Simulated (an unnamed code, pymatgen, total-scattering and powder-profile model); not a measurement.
**Al3MoAu from bulk to particle**

Space group I4mm (no. 107), a = 3.7283 Å, c = 12.7117 Å.

```
site  atom    x    y       z
  2a    Au  1/2  1/2  0.1256
  2a    Mo  1/2  1/2  0.4398
  4b    Al    0  1/2  0.2741
  2a    Al    0    0  0.4289
```

The structure is made up (other elements in a known structure type) and was relaxed with DFT (PBE) in that symmetry; it need not be stable.

The strongest bulk X-ray lines for comparison, Q = 2π/d in Å⁻¹: 0.989 (002), 1.756 (101), 1.977 (004), 2.245 (103), 2.383 (110), 2.580 (112), 2.966 (006), 3.097 (114), 3.370 (200), 3.801 (211), 3.805 (116), 3.849 (107), 4.049 (213), 4.490 (206).

Particles are cut from the crystal about its first atom and not relaxed, so they need not be stoichiometric, and a nominal size takes in whole layers of atoms alone. The x-ray intensity is calculated by the Debye equation, I(Q) = Σ fi fj sin(Qr)/(Qr), with B = 0.31 Å², in vacuum. Maxima above Q = 0.8 Å⁻¹ and a tenth of the highest that stand out by 2 % of it or more (shoulders and weak bumps aren't listed), 20 at most, are given as Q in Å⁻¹ (height with the highest as 100, FWHM above the lower neighbouring dip in Å⁻¹, a dash where overlap or the end of the range hides it). Those well below the first Bragg line are fringes of the particle's shape; in small particles that line itself broadens and may shift down.

A sphere (diameter 12 Å), Au9Mo9Al33, 51 atoms:

0.99 (40, -), 2.33 (100, -), 3.11 (71, -), 3.78 (68, -), 5.46 (53, -), 7.18 (36, -).

A sphere (diameter 16 Å), Au21Mo21Al73, 115 atoms:

1.15 (28, 0.19), 1.75 (70, -), 2.30 (100, -), 3.04 (70, 0.41), 3.87 (67, 0.40), 4.58 (39, 0.33), 5.51 (45, -), 7.37 (32, -).

A plate (diameter 25.6 Å, thickness along c 5.6 Å), Au37Mo32Al113, 182 atoms:

1.81 (75, -), 2.42 (100, -), 3.38 (64, 0.25), 3.90 (55, 0.49), 4.76 (30, 0.21), 5.36 (44, -), 7.14 (28, -).

Another particle, a sphere, gives: 1.02 (22, -), 1.76 (74, -), 2.27 (100, 0.35), 3.05 (63, 0.30), 3.86 (63, 0.41), 4.51 (33, -), 5.62 (36, -), 6.11 (28, -), 7.42 (26, -).

Q (Å⁻¹), I per atom and a bar:
```
     0.50       3040 ##############################
     0.65        114 
     0.80        574 #####
     0.95        441 ###
     1.10        414 ###
     1.28        223 #
     1.43        302 ##
     1.58        788 #######
     1.73       1762 #################
     1.88       1238 ############
     2.03        897 ########
     2.18       2053 ####################
     2.33       2303 ######################
     2.48       1425 #############
     2.63        884 ########
     2.81        588 #####
     2.96       1279 ############
     3.11       1424 #############
     3.26        928 ########
     3.41        844 #######
     3.56        533 ####
     3.71       1074 ##########
     3.86       1524 ##############
     4.01       1254 ############
     4.16        672 ######
     4.34        462 ####
     4.49        790 #######
     4.64        708 ######
     4.79        654 ######
     4.94        543 ####
     5.09        693 ######
     5.24        790 #######
     5.39        791 #######
     5.54        859 ########
     5.69        846 ########
     5.87        590 #####
     6.02        629 #####
     6.17        656 ######
     6.32        423 ###
     6.47        328 ##
     6.62        426 ###
     6.77        495 ####
     6.92        502 ####
     7.07        527 ####
     7.22        546 ####
     7.40        628 #####
     7.55        570 #####
     7.70        446 ###
     7.85        333 ##
     8.00        326 ##
```

**Question.** How large is it?

Scherrer's relation in Q reads D ≈ 2π × 0.9/ΔQ. The narrowest strong maximum with a readable width, at 3.05 Å⁻¹ with ΔQ = 0.30 Å⁻¹, gives 19 Å. That is rough: merged lines widen a maximum, a width read above overlapping tails runs narrow, and for a sphere the mean column length is 3/4 of the diameter; in other shapes each line measures the size along its own normal. The particle was a sphere (diameter 24 Å), Au85Mo86Al242, 413 atoms.

Small-angle scattering of one of these particles (intensity per atom):

```
Q (Å⁻¹)         I
  0.020  1.05e+05
  0.024  1.05e+05
  0.029  1.05e+05
  0.036  1.04e+05
  0.043  1.04e+05
  0.053  1.02e+05
  0.064  1.01e+05
  0.078  9.84e+04
  0.094   9.5e+04
  0.115  9.02e+04
  0.139  8.34e+04
  0.169  7.43e+04
  0.205  6.24e+04
  0.249  4.78e+04
  0.303  3.16e+04
  0.367  1.62e+04
  0.446     5e+03
  0.542       421
  0.658       625
  0.798       885
  0.969       347
  1.177       469
  1.429       429
```

Q: What do the Guinier range and the first minimum give?

ln I against Q² below Q Rg ≈ 1.1 gives Rg = 6.1 Å (from the coordinates, 6.0 Å). A uniform sphere has Rg = √(3/5) R, so R ≈ 7.9 Å, and its first minimum at QR = 4.49; the minimum of the full curve, at 0.579 Å⁻¹, gives R ≈ 7.8 Å. It is the sphere (diameter 16 Å).

Measured cost of this study's runs, whether or not they are used above (Al3MoAu), all on 4 threads of Arm Neoverse V1, shared host:

| program | run | level | atoms | k-mesh | cutoff | wall time |
| --- | --- | --- | --- | --- | --- | --- |
| pymatgen | X-ray powder pattern | – | – | – | – | 1.4 s |
| unnamed code | cell relaxation | PBE | 5 | 9×9×9 | 420 eV | 54 s |

[Logs are printed without paths, hosts, clocks, repeated set-up lines and the standing remarks that a program may print on its own settings, such as how far it seeks lower states.]

[A formula made up here can match a known compound.]
